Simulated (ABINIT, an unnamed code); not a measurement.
# GaI3 (Pm-3m): zone-centre phonons, part 4 of 4

Wanted: the vibrations of GaI3 (Pm-3m) at Γ, by two programs.

ABINIT 10.8.3; DFT LDA, scalar-relativistic, plane waves, HGH norm-conserving pseudopotentials.

So far, highest optical zone-centre mode (no LO-TO term) (cm⁻¹): step 5 (zone-centre analysis) 94.2. The relaxed cell has a = 5.513 Å (conventional setting).

The structure was built from a prototype and need not be the compound's stable phase.

### Step 6. Sum rules set otherwise (asr 0)

Without the rule the raw error of the acoustic modes shows.

The input, anaddb.abi:

```
ddb_filepath "gamma_DDB"
output_file "anaddb.abo"
outdata_prefix "anaddb"
asr 0
chneut 0
enunit 2
eivec 1
nph1l 1
qph1l 0.0 0.0 0.0 1.0
```

The input, mrgddb.in:

```
gamma_DDB
merged
2
dfpt_gammao_DDB
gso_DDB
```

Run with:

```
mrgddb < mrgddb.in > mrgddb.log
OMP_NUM_THREADS=1 anaddb anaddb.abi > anaddb.log
```

anaddb.abo, the main output file:

```text
-outvars_anaddb: echo values of input variables ----------------------

 Miscellaneous information :
      enunit         2
       eivec         1
      chneut         0
 First list of wavevector (reduced coord.) :
       nph1l         1
       qph1l
                     0.00000000E+00  0.00000000E+00  0.00000000E+00    1.000E+00

================================================================================

 read the DDB information and perform some checks

  ==== Info on the Cryst% object ====
 Real(R)+Recip(G) space primitive vectors, cartesian coordinates (Bohr,Bohr^-1):
 R(1)= 10.4177985  0.0000000  0.0000000  G(1)=  0.0959896  0.0000000  0.0000000
 R(2)=  0.0000000 10.4177985  0.0000000  G(2)=  0.0000000  0.0959896  0.0000000
 R(3)=  0.0000000  0.0000000 10.4177985  G(3)=  0.0000000  0.0000000  0.0959896
 Unit cell volume ucvol=  1.1306492E+03 bohr^3
 Angles (23,13,12)=  9.00000000E+01  9.00000000E+01  9.00000000E+01 degrees
 Time-reversal symmetry is present
 Reduced atomic positions [iatom, xred, symbol]:
    1)    0.0000000  0.0000000  0.0000000  Ga
    2)    0.5000000  0.0000000  0.0000000   I
    3)    0.0000000  0.5000000  0.0000000   I
    4)    0.0000000  0.0000000  0.5000000   I

 DDB file with 3 blocks has been read.

================================================================================

 Treat the first list of vectors

  Phonon wavevector (reduced coordinates) :  0.00000  0.00000  0.00000
 Phonon energies in Hartree :
  -3.261895E-04 -3.261895E-04 -3.261895E-04 -8.077840E-05 -8.077840E-05
  -8.077840E-05 -7.218491E-06 -7.218490E-06 -7.218490E-06  4.291540E-04
   4.291540E-04  4.291540E-04
 Phonon energies in meV     :
- -8.876069E+00 -8.876069E+00 -8.876069E+00 -2.198092E+00 -2.198092E+00
- -2.198092E+00 -1.964251E-01 -1.964251E-01 -1.964251E-01  1.167788E+01
-  1.167788E+01  1.167788E+01
 Phonon frequencies in cm-1    :
- -7.159032E+01 -7.159032E+01 -7.159032E+01 -1.772881E+01 -1.772881E+01
- -1.772881E+01 -1.584276E+00 -1.584276E+00 -1.584275E+00  9.418842E+01
-  9.418842E+01  9.418842E+01
 Phonon frequencies in Thz     :
- -2.146224E+00 -2.146224E+00 -2.146224E+00 -5.314963E-01 -5.314963E-01
- -5.314963E-01 -4.749539E-02 -4.749539E-02 -4.749538E-02  2.823698E+00
-  2.823698E+00  2.823698E+00
 Phonon energies in Kelvin  :
- -1.030025E+02 -1.030025E+02 -1.030025E+02 -2.550780E+01 -2.550780E+01
- -2.550780E+01 -2.279419E+00 -2.279419E+00 -2.279419E+00  1.355161E+02
-  1.355161E+02  1.355161E+02

 Eigendisplacements
 (will be given, for each mode : in cartesian coordinates
   for each atom the real part of the displacement vector,
   then the imaginary part of the displacement vector - absolute values smaller than 1.0d-7 are set to zero)
  Mode number    1   Energy   -3.261895E-04
 Attention : low frequency mode.
   (Could be unstable or acoustic mode)
-  1  0.00000000E+00  0.00000000E+00  2.35331210E-03
-     0.00000000E+00  0.00000000E+00  0.00000000E+00
-  2  0.00000000E+00  0.00000000E+00 -7.78213677E-04
-     0.00000000E+00  0.00000000E+00  0.00000000E+00
-  3  0.00000000E+00  0.00000000E+00 -7.78213677E-04
-     0.00000000E+00  0.00000000E+00  0.00000000E+00
-  4  0.00000000E+00  0.00000000E+00  2.62396548E-04
-     0.00000000E+00  0.00000000E+00  0.00000000E+00
  Mode number    2   Energy   -3.261895E-04
 Attention : low frequency mode.
   (Could be unstable or acoustic mode)
-  1  0.00000000E+00  2.35331210E-03  0.00000000E+00
-     0.00000000E+00  0.00000000E+00  0.00000000E+00
-  2  0.00000000E+00 -7.78213677E-04  0.00000000E+00
-     0.00000000E+00  0.00000000E+00  0.00000000E+00
-  3  0.00000000E+00  2.62396548E-04  0.00000000E+00
-     0.00000000E+00  0.00000000E+00  0.00000000E+00
-  4  0.00000000E+00 -7.78213677E-04  0.00000000E+00
-     0.00000000E+00  0.00000000E+00  0.00000000E+00
  Mode number    3   Energy   -3.261895E-04
 Attention : low frequency mode.
   (Could be unstable or acoustic mode)
-  1  2.35331210E-03  0.00000000E+00  0.00000000E+00
-     0.00000000E+00  0.00000000E+00  0.00000000E+00
-  2  2.62396548E-04  0.00000000E+00  0.00000000E+00
-     0.00000000E+00  0.00000000E+00  0.00000000E+00
-  3 -7.78213677E-04  0.00000000E+00  0.00000000E+00
-     0.00000000E+00  0.00000000E+00  0.00000000E+00
-  4 -7.78213677E-04  0.00000000E+00  0.00000000E+00
-     0.00000000E+00  0.00000000E+00  0.00000000E+00
  Mode number    4   Energy   -8.077840E-05
 Attention : low frequency mode.
   (Could be unstable or acoustic mode)
-  1  0.00000000E+00  0.00000000E+00  0.00000000E+00
-     0.00000000E+00  0.00000000E+00  0.00000000E+00
-  2  0.00000000E+00  0.00000000E+00  1.47016639E-03
-     0.00000000E+00  0.00000000E+00  0.00000000E+00
-  3  0.00000000E+00  0.00000000E+00 -1.47016639E-03
-     0.00000000E+00  0.00000000E+00  0.00000000E+00
-  4  0.00000000E+00  0.00000000E+00  0.00000000E+00
-     0.00000000E+00  0.00000000E+00  0.00000000E+00
  Mode number    5   Energy   -8.077840E-05
 Attention : low frequency mode.
   (Could be unstable or acoustic mode)
-  1  0.00000000E+00  0.00000000E+00  0.00000000E+00
-     0.00000000E+00  0.00000000E+00  0.00000000E+00
-  2  0.00000000E+00  1.47016639E-03  0.00000000E+00
-     0.00000000E+00  0.00000000E+00  0.00000000E+00
-  3  0.00000000E+00  0.00000000E+00  0.00000000E+00
-     0.00000000E+00  0.00000000E+00  0.00000000E+00
-  4  0.00000000E+00 -1.47016639E-03  0.00000000E+00
-     0.00000000E+00  0.00000000E+00  0.00000000E+00
  Mode number    6   Energy   -8.077840E-05
 Attention : low frequency mode.
   (Could be unstable or acoustic mode)
-  1  0.00000000E+00  0.00000000E+00  0.00000000E+00
-     0.00000000E+00  0.00000000E+00  0.00000000E+00
-  2  0.00000000E+00  0.00000000E+00  0.00000000E+00
-     0.00000000E+00  0.00000000E+00  0.00000000E+00
-  3 -1.47016639E-03  0.00000000E+00  0.00000000E+00
-     0.00000000E+00  0.00000000E+00  0.00000000E+00
-  4  1.47016639E-03  0.00000000E+00  0.00000000E+00
-     0.00000000E+00  0.00000000E+00  0.00000000E+00
  Mode number    7   Energy   -7.218491E-06
 Attention : low frequency mode.
   (Could be unstable or acoustic mode)
-  1  0.00000000E+00  0.00000000E+00  1.10425671E-03
-     0.00000000E+00  0.00000000E+00  0.00000000E+00
-  2  0.00000000E+00  0.00000000E+00  1.10337487E-03
-     0.00000000E+00  0.00000000E+00  0.00000000E+00
-  3  0.00000000E+00  0.00000000E+00  1.10337487E-03
-     0.00000000E+00  0.00000000E+00  0.00000000E+00
-  4  0.00000000E+00  0.00000000E+00  1.10361275E-03
-     0.00000000E+00  0.00000000E+00  0.00000000E+00
  Mode number    8   Energy   -7.218490E-06
 Attention : low frequency mode.
   (Could be unstable or acoustic mode)
-  1  0.00000000E+00  1.10425671E-03  0.00000000E+00
-     0.00000000E+00  0.00000000E+00  0.00000000E+00
-  2  0.00000000E+00  1.10337487E-03  0.00000000E+00
-     0.00000000E+00  0.00000000E+00  0.00000000E+00
-  3  0.00000000E+00  1.10361275E-03  0.00000000E+00
-     0.00000000E+00  0.00000000E+00  0.00000000E+00
-  4  0.00000000E+00  1.10337487E-03  0.00000000E+00
-     0.00000000E+00  0.00000000E+00  0.00000000E+00
  Mode number    9   Energy   -7.218490E-06
 Attention : low frequency mode.
   (Could be unstable or acoustic mode)
-  1  1.10425671E-03  0.00000000E+00  0.00000000E+00
-     0.00000000E+00  0.00000000E+00  0.00000000E+00
-  2  1.10361275E-03  0.00000000E+00  0.00000000E+00
-     0.00000000E+00  0.00000000E+00  0.00000000E+00
-  3  1.10337487E-03  0.00000000E+00  0.00000000E+00
-     0.00000000E+00  0.00000000E+00  0.00000000E+00
-  4  1.10337487E-03  0.00000000E+00  0.00000000E+00
-     0.00000000E+00  0.00000000E+00  0.00000000E+00
  Mode number   10   Energy    4.291540E-04
-  1  0.00000000E+00  0.00000000E+00  1.05381683E-03
-     0.00000000E+00  0.00000000E+00  0.00000000E+00
-  2  0.00000000E+00  0.00000000E+00  5.81667078E-04
-     0.00000000E+00  0.00000000E+00  0.00000000E+00
-  3  0.00000000E+00  0.00000000E+00  5.81667078E-04
-     0.00000000E+00  0.00000000E+00  0.00000000E+00
-  4  0.00000000E+00  0.00000000E+00 -1.74240220E-03
-     0.00000000E+00  0.00000000E+00  0.00000000E+00
  Mode number   11   Energy    4.291540E-04
-  1  0.00000000E+00 -1.05381683E-03  0.00000000E+00
-     0.00000000E+00  0.00000000E+00  0.00000000E+00
-  2  0.00000000E+00 -5.81667078E-04  0.00000000E+00
-     0.00000000E+00  0.00000000E+00  0.00000000E+00
-  3  0.00000000E+00  1.74240220E-03  0.00000000E+00
-     0.00000000E+00  0.00000000E+00  0.00000000E+00
-  4  0.00000000E+00 -5.81667078E-04  0.00000000E+00
-     0.00000000E+00  0.00000000E+00  0.00000000E+00
  Mode number   12   Energy    4.291540E-04
-  1  1.05381683E-03  0.00000000E+00  0.00000000E+00
-     0.00000000E+00  0.00000000E+00  0.00000000E+00
-  2 -1.74240220E-03  0.00000000E+00  0.00000000E+00
-     0.00000000E+00  0.00000000E+00  0.00000000E+00
-  3  5.81667078E-04  0.00000000E+00  0.00000000E+00
-     0.00000000E+00  0.00000000E+00  0.00000000E+00
-  4  5.81667078E-04  0.00000000E+00  0.00000000E+00
-     0.00000000E+00  0.00000000E+00  0.00000000E+00

 Analysis of degeneracies and characters (maximum tolerance=1.00E-06 a.u.)
 For each vibration mode, or group of modes if degenerate,
 the characters are given for each symmetry operation (see the list in the log file).
 Symmetry characters of vibration mode #   1
       degenerate with vibration modes #   2 to    3
  3.0 -3.0 -1.0  1.0 -1.0  1.0 -1.0  1.0  1.0 -1.0 -1.0  1.0  1.0 -1.0 -1.0  1.0
  0.0 -0.0 -0.0  0.0 -0.0  0.0  0.0 -0.0  1.0 -1.0 -1.0  1.0 -1.0  1.0  1.0 -1.0
  0.0 -0.0 -0.0  0.0  0.0 -0.0 -0.0  0.0  1.0 -1.0  1.0 -1.0 -1.0  1.0 -1.0  1.0
 Symmetry characters of vibration mode #   4
       degenerate with vibration modes #   5 to    6
  3.0 -3.0 -1.0  1.0 -1.0  1.0 -1.0  1.0 -1.0  1.0  1.0 -1.0 -1.0  1.0  1.0 -1.0
  0.0 -0.0 -0.0  0.0 -0.0  0.0  0.0 -0.0 -1.0  1.0  1.0 -1.0  1.0 -1.0 -1.0  1.0
  0.0 -0.0 -0.0  0.0  0.0 -0.0 -0.0  0.0 -1.0  1.0 -1.0  1.0  1.0 -1.0  1.0 -1.0
 Symmetry characters of vibration mode #   7
       degenerate with vibration modes #   8 to    9
  3.0 -3.0 -1.0  1.0 -1.0  1.0 -1.0  1.0  1.0 -1.0 -1.0  1.0  1.0 -1.0 -1.0  1.0
 -0.0  0.0 -0.0  0.0 -0.0  0.0  0.0 -0.0  1.0 -1.0 -1.0  1.0 -1.0  1.0  1.0 -1.0
 -0.0  0.0 -0.0  0.0  0.0 -0.0 -0.0  0.0  1.0 -1.0  1.0 -1.0 -1.0  1.0 -1.0  1.0
 Symmetry characters of vibration mode #  10
       degenerate with vibration modes #  11 to   12
  3.0 -3.0 -1.0  1.0 -1.0  1.0 -1.0  1.0  1.0 -1.0 -1.0  1.0  1.0 -1.0 -1.0  1.0
  0.0 -0.0  0.0 -0.0 -0.0  0.0 -0.0  0.0  1.0 -1.0 -1.0  1.0 -1.0  1.0  1.0 -1.0
  0.0 -0.0 -0.0  0.0 -0.0  0.0  0.0 -0.0  1.0 -1.0  1.0 -1.0 -1.0  1.0 -1.0  1.0
-
```

Hardware: 1 thread of Arm Neoverse V2, shared host.

Numbers from this step:

```yaml
highest_optical_zone_centre_mode_no_lo_to_term: 94.19 cm⁻¹
lowest_optical_zone_centre_mode: -71.59 cm⁻¹
```

Zone-centre frequencies as printed; negative means imaginary. Modes:

```
mode  frequency (cm⁻¹)
   1            -71.59
   2            -71.59
   3            -71.59
   4            -17.73
   5            -17.73
   6            -17.73
   7             -1.58
   8             -1.58
   9             -1.58
  10             94.19
  11             94.19
  12             94.19
```

### Step 7. The same in the unnamed code

The same cell goes through another code, with its own cutoff. The potentials differ.

This step: DFT LDA, scalar-relativistic, plane waves, PseudoDojo norm-conserving pseudopotentials (unnamed code).

The input, input.yaml:

```yaml
crystal:
  lattice:
    - [5.512861563, 0.0, 0.0]
    - [0.0, 5.512861563, 0.0]
    - [0.0, 0.0, 5.512861563]
  atoms:
    - { symbol: Ga, position: [0.0, 0.0, 0.0] }
    - { symbol: I, position: [0.5, 0.0, 0.0] }
    - { symbol: I, position: [0.0, 0.5, 0.0] }
    - { symbol: I, position: [0.0, 0.0, 0.5] }
kpoints:
  mp_grid: { grid: [6, 6, 6] }
hamiltonian:
  xc: lda
  pseudopotentials: { kind: nc, accuracy: standard }
scf:
  occupations: { method: gaussian, width: 0.27211 }
output:
  eigenvalues: true
phonons:
  method: dfpt
```

Run with:

```
dft run input.yaml --threads 4 --pin off --max-ram 8192MiB --backend cpu --events-out ev --progress --plain --runs-dir out
```

Log:

```text
zone centre: on kpoints.mp_grid the ground state, and the responses unless they are solved on pairs of k-points, stand on 64 of the mesh's 216 k-points, reduced under 8 symmetry operations, with k and −k counted as one. Each operation leaves every solved displacement unchanged or reverses it
Engine: dft, aarch64-unknown-linux-gnu
Pseudopotentials: kind: nc
Pseudopotential: Ga, nc, valence charge 13, recommended cutoff 1088.45545 eV (normal), Ga.nc.paw (PseudoDojo's, or run here from an input of PseudoDojo's; its table is named by hamiltonian.pseudopotentials.accuracy)
Pseudopotential: I, nc, valence charge 7, recommended cutoff 952.398519 eV (normal), I.nc.paw (PseudoDojo's, or run here from an input of PseudoDojo's; its table is named by hamiltonian.pseudopotentials.accuracy)
Functional definition: SPW92
  exchange = slater_x
  correlation = pw_c
Crystal: 4 atoms, lattice volume = 167.545 Å³
Basis set: ecut = 1088.45545 eV, 13613 PW (Γ), exchange–correlation on 120×120×120 points (8 copies of the dense FFT grid, shifted against one another)
Bands: 21, of which v1, the nominal top of the filled ones, is band 17 counted from 1 (16 counted from 0)
Symmetry: 48 space group operations
k-points: 64 of 216 (irreducible under 8 space group operations)
Non-local potential: Ga, projectors of the file, l = 0: 2, l = 1: 2, l = 2: 2
Non-local potential: I, projectors of the file, l = 0: 2, l = 1: 2, l = 2: 2, l = 3: 2
Initial density: superposition of atomic densities (chi_scale 0.1, normalization cell, long waves kept (reshape's long-wave potential 0.03 eV rms))
Initial wavefunctions: pseudopotential atomic-orbital guess
Functional: x = slater, c = lda
SCF iter   1: F=—  HF=-3141.383251 eV  |F-HF|=—  |Δ(HF+E_count)|=         —  Δρ=2.40e-2  dr2=1.44e0  ethr=3.10e-3  ⟨swp⟩=6.3  Hψ=6910  notcnv=0
preconditioner: auto → LDOS  [metal: Δε(μ)=0.044 eV  Ē_g=12.296 eV  σ=0.272 eV  W_gap=0.09  n_scr=26 (ndim 8)  ℏωp=16.7 eV  f_vac=0.148  D(μ)=4.00/eV (n_scr^D=26)  β→1.0]
SCF iter   2: F=—  HF=-3140.916211 eV  |F-HF|=—  |Δ(HF+E_count)|=   4.67e-1  Δρ=1.07e-2  dr2=5.38e-2  ethr=3.10e-3  ⟨swp⟩=2.9  Hψ=3307  notcnv=0
SCF iter   3: F=—  HF=-3140.896182 eV  |F-HF|=—  |Δ(HF+E_count)|=   2.00e-2  Δρ=2.62e-3  dr2=6.51e-3  ethr=1.58e-4  ⟨swp⟩=2.0  Hψ=1672  notcnv=0
SCF iter   4: F=—  HF=-3140.893631 eV  |F-HF|=—  |Δ(HF+E_count)|=   2.55e-3  Δρ=2.97e-4  dr2=8.94e-5  ethr=1.92e-5  ⟨swp⟩=2.2  Hψ=2052  notcnv=0
SCF iter   5: F=—  HF=-3140.893584 eV  |F-HF|=—  |Δ(HF+E_count)|=   4.73e-5  Δρ=4.03e-5  dr2=3.00e-6  ethr=2.63e-7  ⟨swp⟩=2.0  Hψ=2417  notcnv=0
SCF iter   6: F=—  HF=-3140.893524 eV  |F-HF|=—  |Δ(HF+E_count)|=   5.95e-5  Δρ=6.06e-6  dr2=6.05e-8  ethr=8.82e-9  ⟨swp⟩=2.2  Hψ=2381  notcnv=0
SCF iter   7: F=—  HF=-3140.893524 eV  |F-HF|=—  |Δ(HF+E_count)|=   2.53e-8  Δρ=1.15e-6  dr2=2.62e-9  ethr=1.78e-10  ⟨swp⟩=2.2  Hψ=2265  notcnv=0
SCF iter   8: F=—  HF=-3140.893524 eV  |F-HF|=—  |Δ(HF+E_count)|=  4.90e-10  Δρ=3.74e-7  dr2=9.04e-11  ethr=7.70e-12  ⟨swp⟩=2.0  Hψ=2431  notcnv=0
SCF iter   9: F=-3140.893524 eV  HF=-3140.893524 eV  |F-HF|=1.82e-12  |Δ(HF+E_count)|=  4.32e-11  Δρ=2.70e-8  dr2=4.44e-13  ethr=1.00e-12  ⟨swp⟩=8.0  Hψ=8301  notcnv=0
SCF 1 converged in 9 iterations: F = -3140.893524 eV  dr2 = 4.44e-13
DFPT response loops at Γ: preconditioner auto → none (partly filled bands, converged f_vac=0.155); β = 0.50; Broyden in place of MSR1
SCF converged after 9 iterations
Free energy (F): -3140.893524 eV
Harris-Foulkes:  -3140.893524 eV  (|F-HF|=1.82e-12)
Internal energy: -3140.777403 eV  (E = F + TS)
E sigma→0 (E₀):  -3140.835464 eV
Entropy (-TS):   -0.116121 eV (-29.030 meV/atom)
Fermi energy:    2.301282 eV
--- Per-component energies (eV) ---
  E_band       = -187.151539
  E_kinetic    = 1964.981511
  E_local      = -3118.558493  (includes V_loc(G=0)·N_el)
  E_nonlocal   = -873.133612
  E_hartree    = 1232.312050
  E_xc         = -883.358029
  E_vxc        = -625.065029  (∫ρ·V_xc dr)
  E_ewald      = -1463.020832
  E_smearing   = -0.116121  (= −TS)
  E_closure    = 0.000000  (closes the sum)
  Σ components = -3140.893524   (vs F -3140.893524, Δ=0.00e0)
--- Band table (eV; the first three rows and the last of 64) ---
  k-point 0: bands = [... 13 lower, 1.3782, 1.3782, 1.6365, 1.6365, 1.6365, 6.7182, 7.9309, 7.9309]
  k-point 1: bands = [... 13 lower, 1.2729, 1.3104, 1.5733, 1.5733, 1.6798, 7.0400, 7.9918, 8.3207]
  k-point 2: bands = [... 13 lower, 0.9790, 1.1824, 1.5439, 1.5439, 2.2762, 7.0729, 7.7726, 8.1305]
  k-point 63: bands = [... 13 lower, 1.2159, 2.4569, 2.4569, 2.4569, 4.8754, 4.8754, 4.8754, 5.8160]
--- Phonons (Γ-DFPT): 3 representative perturbations + reference, on 64 of 216 k-points (Σ response iterations 9) ---
  k mesh reduced under 8 symmetry operations, with k and −k counted as one. Each operation leaves every solved displacement unchanged or reverses it
  ASR residual: 1.491e-4 → 0.000e0 eV/Å²; symmetrization residual: 8.093e-5 eV/Å²
  ASR residual per site (eV/Å²): 1.49e-4 7.96e-5 7.96e-5 7.96e-5
  Γ frequencies (cm⁻¹): -62.02 -62.02 -62.02 -17.32 -17.32 -17.32 0.00 0.00 0.00 109.69 109.69 109.69
  non-analytic LO–TO correction: not included (Born effective charges unavailable; polar crystals: no LO–TO splitting at Γ)
```

Elapsed: 76 s, on 4 threads; peak memory 3.5 GiB.

Numbers from this step:

```yaml
sum_rule_residual_before_enforcement: 1.49e-4 eV/Å²
highest_optical_zone_centre_mode_no_lo_to_term: 109.7 cm⁻¹
lowest_optical_zone_centre_mode: -62.02 cm⁻¹
```

### Step 8. Side by side: ABINIT HGH and the unnamed code, PseudoDojo

Worked out from the results:

```
root-mean-square difference : 10.53 cm⁻¹
largest difference          : 15.5 cm⁻¹
```

Optical modes, paired by symmetry label. Frequencies side by side, by row:

| q (reciprocal lattice) | mode | ABINIT HGH (cm⁻¹) | unnamed code, PseudoDojo (cm⁻¹) |
| --- | --- | --- | --- |
| 0 0 0 | 1 | -71.6 | -62 |
| 0 0 0 | 2 | -71.6 | -62 |
| 0 0 0 | 3 | -71.6 | -62 |
| 0 0 0 | 4 | -17.6 | -17.3 |
| 0 0 0 | 5 | -17.6 | -17.3 |
| 0 0 0 | 6 | -17.6 | -17.3 |
| 0 0 0 | 10 | 94.2 | 109.7 |
| 0 0 0 | 11 | 94.2 | 109.7 |
| 0 0 0 | 12 | 94.2 | 109.7 |

At the zone centre the largest difference (acoustic modes at Γ apart) is 16 % of the highest mode.

### Step 9. Results

| Item | Value |
| --- | --- |
| space group after relaxation | Pm-3m |
| volume per atom | 41.9 Å³ |
| highest optical zone-centre mode (no LO-TO term) | 94.2 cm⁻¹ |
| lowest optical zone-centre mode | -71.6 cm⁻¹ |
| imaginary optical modes at the zone centre (no q mesh in this session) | yes |
| largest difference from the unnamed code, PseudoDojo | 15.5 cm⁻¹ |

In words: At the LDA level the optical modes of GaI3 (Pm-3m) at the zone centre run from 72i to 94 cm⁻¹, so the structure is a saddle point, with 6 modes beyond 10i cm⁻¹ there. On other potentials, and in a cell that was not relaxed for them, the second run differs strongly on some modes. ABINIT HGH and the unnamed code, PseudoDojo differ by 10.5 cm⁻¹ in the root mean square and by 15.5 cm⁻¹ at most, 16.5 % of the highest mode compared (acoustic modes at Γ left out); the two use different potentials, and the cell was not relaxed for the second set. These are harmonic frequencies at zero temperature: anharmonic shifts and linewidths and thermal expansion are left out. Spin-orbit coupling is left out, which can matter for the heavy elements here. The HGH files keep few electrons and have no core correction, which is cheap but rough for Ga. In a metal the frequencies hang on the k mesh and the smearing, most of all near Kohn anomalies. The structure is a hypothetical one, built on a prototype.

[Host names and launcher messages were left out of these logs when they were recorded.]

[Logs are printed without paths, hosts, clocks, repeated set-up lines and the standing remarks that a program may print on its own settings, such as how far it seeks lower states.]

[Hosts, paths, dates, database ids (printed as entryN), source tags and the programs' standing remarks are cut or masked in the printed files.]
